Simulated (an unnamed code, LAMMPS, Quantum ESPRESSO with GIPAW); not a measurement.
# Al4B6Ca2Na4O19: from melt to NMR spectrum, part 2 of 3

LAMMPS, the unnamed code and Quantum ESPRESSO with GIPAW; PBE.

So far: Making the glass; Relaxation by DFT.

### Step 3. Electric field gradients

Quadrupolar couplings follow from the ground-state density, with its shape near the nuclei restored by PAW, so they come from a single point.

This step: DFT, PBE, plane waves, default PAW files, scalar-relativistic, field gradients, on the relaxed atoms.

The input, input.yaml:

```yaml
crystal:
  lattice:
    - [7.38465626, 0.0, 0.0]
    - [0.0, 7.38465626, 0.0]
    - [0.0, 0.0, 7.38465626]
  atoms:
    - { symbol: Al, position: [0.62903191, 0.39814188, 0.70651058] }
    - { symbol: Al, position: [0.26253002, 0.07288725, 0.19126413] }
[... 27 atom lines left out ...]
    - { symbol: O, position: [0.66558609, 0.37396145, 0.20453662] }
    - { symbol: O, position: [0.11788119, 0.04231973, 0.00038224] }
    - { symbol: O, position: [0.23159116, 0.17116805, 0.57647923] }
    - { symbol: O, position: [0.22661027, 0.50372488, 0.546827] }
    - { symbol: O, position: [0.13349751, 0.88590057, 0.69188312] }
    - { symbol: O, position: [0.24288321, 0.30683799, 0.27534644] }
  symmetry: { detect: false }
kpoints:
  mp_grid: { grid: [2, 2, 2] }
scf:
  occupations: { method: fixed }
hamiltonian:
  xc: pbe
  pseudopotentials: { kind: paw, frozen_core: stored }
output:
  forces: true
  stress: true
  efg:
    quadrupole_moments_barn: { Al: 0.1466, B: 0.04059, Ca: -0.0408, Na: 0.104, O: -0.02558 }
```

On the command line:

```
$ dft run input.yaml --threads 2 --pin off --max-ram 5120MiB --backend cpu --events-out ev --progress --plain --runs-dir out
```

Log:

```text
[... set-up, SCF cycles and energies left out ...]
--- PAW observables at the nuclei: V_zz in 10²¹ V/m², potentials from the cell's mean, atoms counted from 1 ---
  atom   1  Al V_zz =    +1.227070   η = 0.5220   by run symmetry: not_imposed   C_q = +4.3497 MHz
            electrostatic potential = -1226.289649 V   contact ρ = none
  atom   2  Al V_zz =    +1.532287   η = 0.9600   by run symmetry: not_imposed   C_q = +5.4316 MHz
            electrostatic potential = -1227.228512 V   contact ρ = none
  atom   3  Al V_zz =    +3.798056   η = 0.3499   by run symmetry: not_imposed   C_q = +13.4632 MHz
            electrostatic potential = -1226.281767 V   contact ρ = none
  atom   4  Al V_zz =    -2.601455   η = 0.5365   by run symmetry: not_imposed   C_q = -9.2216 MHz
            electrostatic potential = -1227.110082 V   contact ρ = none
  atom   5  B  V_zz =    -0.287703   η = 0.6937   by run symmetry: not_imposed   C_q = -0.2824 MHz
            electrostatic potential = -320.288009 V   contact ρ = none
  atom   6  B  V_zz =    +1.100214   η = 0.4233   by run symmetry: not_imposed   C_q = +1.0798 MHz
            electrostatic potential = -320.207491 V   contact ρ = none
  atom   7  B  V_zz =    +2.538056   η = 0.3949   by run symmetry: not_imposed   C_q = +2.4910 MHz
            electrostatic potential = -322.229396 V   contact ρ = none
  atom   8  B  V_zz =    +2.446196   η = 0.4673   by run symmetry: not_imposed   C_q = +2.4008 MHz
            electrostatic potential = -320.858995 V   contact ρ = none
  atom   9  B  V_zz =    +2.588713   η = 0.1574   by run symmetry: not_imposed   C_q = +2.5407 MHz
            electrostatic potential = -321.226972 V   contact ρ = none
  atom  10  B  V_zz =    -0.525429   η = 0.6215   by run symmetry: not_imposed   C_q = -0.5157 MHz
            electrostatic potential = -320.291244 V   contact ρ = none
  atom  11  Ca V_zz =    -5.240825   η = 0.5587   by run symmetry: not_imposed   C_q = +5.1703 MHz
            electrostatic potential = -2213.674687 V   contact ρ = none
  atom  12  Ca V_zz =    -2.568222   η = 0.9947   by run symmetry: not_imposed   C_q = +2.5337 MHz
            electrostatic potential = -2212.692484 V   contact ρ = none
  atom  13  Na V_zz =    +1.109450   η = 0.2926   by run symmetry: not_imposed   C_q = +2.7899 MHz
            electrostatic potential = -977.546109 V   contact ρ = none
  atom  14  Na V_zz =    -1.358344   η = 0.6039   by run symmetry: not_imposed   C_q = -3.4158 MHz
            electrostatic potential = -978.558366 V   contact ρ = none
  atom  15  Na V_zz =    -1.936427   η = 0.2662   by run symmetry: not_imposed   C_q = -4.8695 MHz
            electrostatic potential = -977.817947 V   contact ρ = none
  atom  16  Na V_zz =    +1.895236   η = 0.4369   by run symmetry: not_imposed   C_q = +4.7660 MHz
            electrostatic potential = -977.884302 V   contact ρ = none
  atom  17  O  V_zz =    -6.552278   η = 0.5511   by run symmetry: not_imposed   C_q = +4.0527 MHz
            electrostatic potential = -621.511540 V   contact ρ = none
  atom  18  O  V_zz =    +7.287345   η = 0.9079   by run symmetry: not_imposed   C_q = -4.5074 MHz
            electrostatic potential = -619.257314 V   contact ρ = none
  atom  19  O  V_zz =    -7.385822   η = 0.9245   by run symmetry: not_imposed   C_q = +4.5683 MHz
            electrostatic potential = -619.961073 V   contact ρ = none
  atom  20  O  V_zz =   +11.199685   η = 0.6283   by run symmetry: not_imposed   C_q = -6.9272 MHz
            electrostatic potential = -620.595985 V   contact ρ = none
  atom  21  O  V_zz =    +6.343537   η = 0.6391   by run symmetry: not_imposed   C_q = -3.9236 MHz
            electrostatic potential = -620.148696 V   contact ρ = none
  atom  22  O  V_zz =    +7.761441   η = 0.8355   by run symmetry: not_imposed   C_q = -4.8006 MHz
            electrostatic potential = -620.020680 V   contact ρ = none
  atom  23  O  V_zz =    +6.434127   η = 0.8958   by run symmetry: not_imposed   C_q = -3.9796 MHz
            electrostatic potential = -620.443617 V   contact ρ = none
  atom  24  O  V_zz =    +6.982835   η = 0.6995   by run symmetry: not_imposed   C_q = -4.3190 MHz
            electrostatic potential = -620.420432 V   contact ρ = none
  atom  25  O  V_zz =    +4.588522   η = 0.3597   by run symmetry: not_imposed   C_q = -2.8381 MHz
[...]
atom  26  O  V_zz =    +3.053769   η = 0.8664   by run symmetry: not_imposed   C_q = -1.8888 MHz
[...]
atom  27  O  V_zz =    -4.046730   η = 0.1591   by run symmetry: not_imposed   C_q = +2.5030 MHz
[...]
atom  28  O  V_zz =    -6.301658   η = 0.4849   by run symmetry: not_imposed   C_q = +3.8977 MHz
            electrostatic potential = -619.990405 V   contact ρ = none
  atom  29  O  V_zz =    -5.628307   η = 0.7522   by run symmetry: not_imposed   C_q = +3.4812 MHz
            electrostatic potential = -621.459684 V   contact ρ = none
  atom  30  O  V_zz =    +7.083965   η = 0.3901   by run symmetry: not_imposed   C_q = -4.3816 MHz
            electrostatic potential = -619.699179 V   contact ρ = none
  atom  31  O  V_zz =    +8.443654   η = 0.5652   by run symmetry: not_imposed   C_q = -5.2226 MHz
            electrostatic potential = -620.478126 V   contact ρ = none
  atom  32  O  V_zz =   +10.776351   η = 0.4828   by run symmetry: not_imposed   C_q = -6.6654 MHz
            electrostatic potential = -620.546068 V   contact ρ = none
  atom  33  O  V_zz =    +8.278621   η = 0.6848   by run symmetry: not_imposed   C_q = -5.1205 MHz
            electrostatic potential = -620.423707 V   contact ρ = none
  atom  34  O  V_zz =   +10.796572   η = 0.3208   by run symmetry: not_imposed   C_q = -6.6779 MHz
            electrostatic potential = -620.417966 V   contact ρ = none
  atom  35  O  V_zz =    +7.092812   η = 0.5420   by run symmetry: not_imposed   C_q = -4.3871 MHz
            electrostatic potential = -620.066053 V   contact ρ = none
```

Wall time 17 s (2 threads of Intel Xeon at 2.30GHz, shared host); peak memory 1 GiB; 24 s of CPU time.

The largest coupling is 13.5 MHz, on Al3 (Al[4]).

### Step 4. The SCF step for GIPAW

The magnetic response is built on the occupied wave functions of its own program, converged tightly since errors pass straight into the currents. One k-point at (¼, ¼, ¼) stands for the zone, which converges faster than Γ at the same cost.

A patched development version of Quantum ESPRESSO. The PAW files were made with ld1.x from the pslibrary 1.0.0 recipes, with GIPAW reconstruction switched on.

The input, scf.in:

```
&control
  calculation = 'scf'
  prefix = 'x'
  outdir = './tmp/'
  pseudo_dir = './'
/
&system
  ibrav = 0
  nat = 35
  ntyp = 5
  ecutwfc = 70
  ecutrho = 420
  nbnd = 100
  nosym = .true.
/
&electrons
  conv_thr = 1.0d-09
  mixing_beta = 0.7
  electron_maxstep = 100
/
ATOMIC_SPECIES
  Al 26.982 Al.pbe-n-kjpaw_psl.1.0.0-gipaw.UPF
  B 10.810 B.pbe-n-kjpaw_psl.1.0.0-gipaw.UPF
  Ca 40.078 Ca.pbe-spn-kjpaw_psl.1.0.0-gipaw.UPF
  Na 22.990 Na.pbe-spn-kjpaw_psl.1.0.0-gipaw.UPF
  O 15.999 O.pbe-n-kjpaw_psl.1.0.0-gipaw.UPF
CELL_PARAMETERS angstrom
  7.38465626 0.00000000 0.00000000
  0.00000000 7.38465626 -0.00000000
  0.00000000 -0.00000000 7.38465626
ATOMIC_POSITIONS crystal
  Al 0.62903191 0.39814188 0.70651058
  Al 0.26253002 0.07288725 0.19126413
  Al 0.23815616 0.54492384 0.79020055
  Al 0.54968989 0.26525477 0.02251232
  B 0.26454777 0.97095874 0.55461810
  B 0.28639564 0.32628218 0.47262892
  B 0.60293350 0.87892401 0.47520068
  B 0.65853904 0.36638383 0.38819898
  B 0.88307884 0.62923583 0.85707642
  B 0.12199319 0.87032531 0.89748361
  Ca 0.94067804 0.13867878 0.67126860
  Ca 0.33804730 0.64072889 0.26303735
  Na 0.96224368 0.31950788 0.09900987
  Na 0.54844246 0.87409224 0.86396615
  Na 0.79011558 0.92870968 0.18213328
  Na 0.92927646 0.69081777 0.50232125
  O 0.76219186 0.97093487 0.49649142
  O 0.49905787 0.34570339 0.49310563
  O 1.00824546 0.48810551 0.84816485
  O 0.45217190 0.92092987 0.58741042
  O 0.71313964 0.61316615 0.78638457
  O 0.92965565 0.79534099 0.93028422
  O 0.26124156 0.73434085 0.94924128
  O 0.20800305 0.91391645 0.36542961
  O 0.80080341 0.38557950 0.50607943
  O 0.71512801 0.22519200 0.85512427
  O 0.48373017 0.05689904 0.10748637
  O 0.42297256 0.40816688 0.86871716
  O 0.59766993 0.73987392 0.35146632
  O 0.66558609 0.37396145 0.20453662
  O 0.11788119 0.04231973 0.00038224
  O 0.23159116 0.17116805 0.57647923
  O 0.22661027 0.50372488 0.54682700
  O 0.13349751 0.88590057 0.69188312
  O 0.24288321 0.30683799 0.27534644
K_POINTS crystal
  1
  0.25 0.25 0.25 1
```

On the command line:

```
$ mpirun -np 4 pw.x -in scf.in > scf.out
```

Log:

```text
WARNING: with nosym the typed k points are used as they stand, and they do not fill a uniform mesh. If they are an irreducible set, use K_POINTS automatic, or type the whole mesh

     bravais-lattice index     =            0
     lattice parameter (alat)  =      13.9550  a.u.
     unit-cell volume          =    2717.6120 (a.u.)^3
     number of atoms/cell      =           35
     number of atomic types    =            5
     number of electrons       =       200.00
     number of Kohn-Sham states=          100
     kinetic-energy cutoff     =      70.0000  Ry
     charge density cutoff     =     420.0000  Ry
     scf convergence threshold =      1.0E-09
     mixing beta               =       0.7000
     number of iterations used =            8  plain     mixing
     Exchange-correlation= SLA-PW-PBX-PBC
                           (   1   4   3   4   0   0   0)
[...]
Al                3.00    26.98200     Al( 1.00)
     B                 3.00    10.81000     B ( 1.00)
     Ca               10.00    40.07800     Ca( 1.00)
     Na                9.00    22.99000     Na( 1.00)
     O                 6.00    15.99900     O ( 1.00)

     No symmetry found
[...]
number of k points=     1
[...]
Dense  grid:   395231 G-vectors     FFT dimensions: (  96,  96,  96)

     Smooth grid:   215047 G-vectors     FFT dimensions: (  75,  75,  75)

     Check: negative core charge=   -0.000001

     Initial potential from superposition of free atoms

     starting charge     199.9543, renormalised to     200.0000
     Starting wfcs are  152 randomized atomic wfcs

     Self-consistent Calculation

     iteration #  1     ecut=    70.00 Ry     beta= 0.70
     Davidson diagonalization with overlap
     ethr =  1.00E-02,  avg # of iterations =  2.0

     total energy              =   -1721.39557478 Ry
     estimated scf accuracy    <       8.17567596 Ry

     iteration #  2     ecut=    70.00 Ry     beta= 0.70
     Davidson diagonalization with overlap
     ethr =  4.09E-03,  avg # of iterations =  5.0

     negative rho (up, down):  1.512E-06 0.000E+00

     total energy              =   -1725.25518807 Ry
     estimated scf accuracy    <       4.53397007 Ry

     iteration #  3     ecut=    70.00 Ry     beta= 0.70
     Davidson diagonalization with overlap
     ethr =  2.27E-03,  avg # of iterations =  2.0

     negative rho (up, down):  3.960E-06 0.000E+00

     total energy              =   -1724.99617654 Ry
     estimated scf accuracy    <       1.10608193 Ry

     iteration #  4     ecut=    70.00 Ry     beta= 0.70
     Davidson diagonalization with overlap
     ethr =  5.53E-04,  avg # of iterations =  7.0

     negative rho (up, down):  1.944E-05 0.000E+00

     total energy              =   -1726.00483395 Ry
     estimated scf accuracy    <       1.14603774 Ry

     iteration #  5     ecut=    70.00 Ry     beta= 0.70
     Davidson diagonalization with overlap
     ethr =  5.53E-04,  avg # of iterations =  2.0

     negative rho (up, down):  7.346E-05 0.000E+00

     total energy              =   -1725.79449934 Ry
     estimated scf accuracy    <       0.34158722 Ry

     iteration #  6     ecut=    70.00 Ry     beta= 0.70
     Davidson diagonalization with overlap
     ethr =  1.71E-04,  avg # of iterations = 12.0

     negative rho (up, down):  4.735E-05 0.000E+00

     total energy              =   -1726.20761037 Ry
     estimated scf accuracy    <       1.37421130 Ry

[...]
negative rho (up, down):  7.263E-06 0.000E+00

[...]
total energy              =   -1726.15457851 Ry
[...]
iteration # 33     ecut=    70.00 Ry     beta= 0.70
     Davidson diagonalization with overlap
     ethr =  4.35E-12,  avg # of iterations = 11.0

     negative rho (up, down):  4.486E-05 0.000E+00

     total energy              =   -1726.15457853 Ry
     estimated scf accuracy    <       0.00000001 Ry

     iteration # 34     ecut=    70.00 Ry     beta= 0.70
     Davidson diagonalization with overlap
     ethr =  4.35E-12,  avg # of iterations =  2.0

     negative rho (up, down):  4.486E-05 0.000E+00

     total energy              =   -1726.15457852 Ry
     estimated scf accuracy    <          8.9E-09 Ry

     iteration # 35     ecut=    70.00 Ry     beta= 0.70
     Davidson diagonalization with overlap
     ethr =  4.35E-12,  avg # of iterations =  4.0

     negative rho (up, down):  4.486E-05 0.000E+00

     End of self-consistent calculation
     [one-electron energies left out]

!    total energy              =   -1726.15457853 Ry
     total all-electron energy =     -9125.268368 Ry
     estimated scf accuracy    <          7.0E-10 Ry

     The total energy is the sum of the following terms:
     one-electron contribution =    -613.58056168 Ry
     hartree contribution      =     418.78507630 Ry
     xc contribution           =    -255.86425193 Ry
     ewald contribution        =    -742.91039675 Ry
     one-center paw contrib.   =    -532.58444447 Ry

     convergence has been achieved in  35 iterations
[...]
JOB DONE.
```

Hardware: 4 MPI ranks of AMD EPYC 7R43, shared host.

[end of part 2 of 3]

[Banner, clock, file and message-heading lines were taken out of the pw.x and gipaw.x logs.]

[Logs are printed without paths, hosts, clocks, repeated set-up lines and the standing remarks that a program may print on its own settings, such as how far it seeks lower states.]

[Hosts, paths, dates, database ids (printed as entryN), source tags and the programs' standing remarks are cut or masked in the printed files.]

[Where a shifted k mesh is named, it is that of the shielding runs; field gradients and relaxations by the unnamed code can have run on the unshifted mesh.]

[This study's Quantum ESPRESSO runs used a patched development version (8.0dev).]
